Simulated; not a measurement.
### Localised basis functions on random alloy of the diamond Si-C (dilute carbon) line, x = 0.0156 (64 atoms)

The cell holds 64 atoms: 63 Si and 1 C. Cell: a = 10.877 Å, b = 10.877 Å, c = 10.877 Å, α = 90.0°, β = 90.0°, γ = 90.0°. It derives from Si (diamond Si-C (dilute carbon)) and C, repeated 2×2×2. diamond Si-C (dilute carbon): 64 atoms, 1 of 64 Si sites given to C at random, cell and internal coordinates interpolated linearly between the end members (Vegard's rule); not relaxed, displaced by a Gaussian of 0.02 A. Lattice constants are starting values near those of PBE.

```
method                                           : Kohn-Sham DFT, PBE, PAW (set soft_2), plane waves (and 3 further levels or steps)
program                                          : unnamed code
settings of one run                              : cutoff 420 eV, 1×1×1 k-mesh, Gaussian occupations, smearing width 0.025 eV, threads 4, repeats 1×1×1, PAW set soft 2
cost                                             : 11 runs, 16 min in all on 4 threads of Arm Neoverse V1, shared host (the runs of this entry)
notes                                            : One k-point samples the zone, so gaps and level spacings can miss the band edges. The geometry was built by rule, was displaced at random and isn’t relaxed at this level: its force components are 0.45 eV/Å r.m.s. The host structure and its lattice constant were typed by rule, without a check against the phase diagram. Only the Γ point is sampled, in a cell whose shortest periodic width is 11 Å.
free energy per atom                             : -629.6327 eV/atom
density                                          : 2.299 g/cm³
pressure                                         : 1.352 GPa
r.m.s. force component                           : 0.4531 eV/Å
spacing of highest filled and lowest empty level : 0.4062 eV
wall time of the 11 DFT runs                     : 16 min
```

Against plane waves at 750 eV, the forces differ by 0.10 meV/Å (0.022 %) with support functions medium, and by 0.008 meV/Å in the closest run (support functions high). At 64 atoms the fastest of the runs at a preset level, support functions low, takes 3.3 times the time of plane waves, in 9 SCF cycles against 6.

[Logs are printed without paths, hosts, clocks, repeated set-up lines and the standing remarks that a program may print on its own settings, such as how far it seeks lower states.]

[Hosts, paths, dates, database ids (printed as entryN), source tags and the programs' standing remarks are cut or masked in the printed files.]
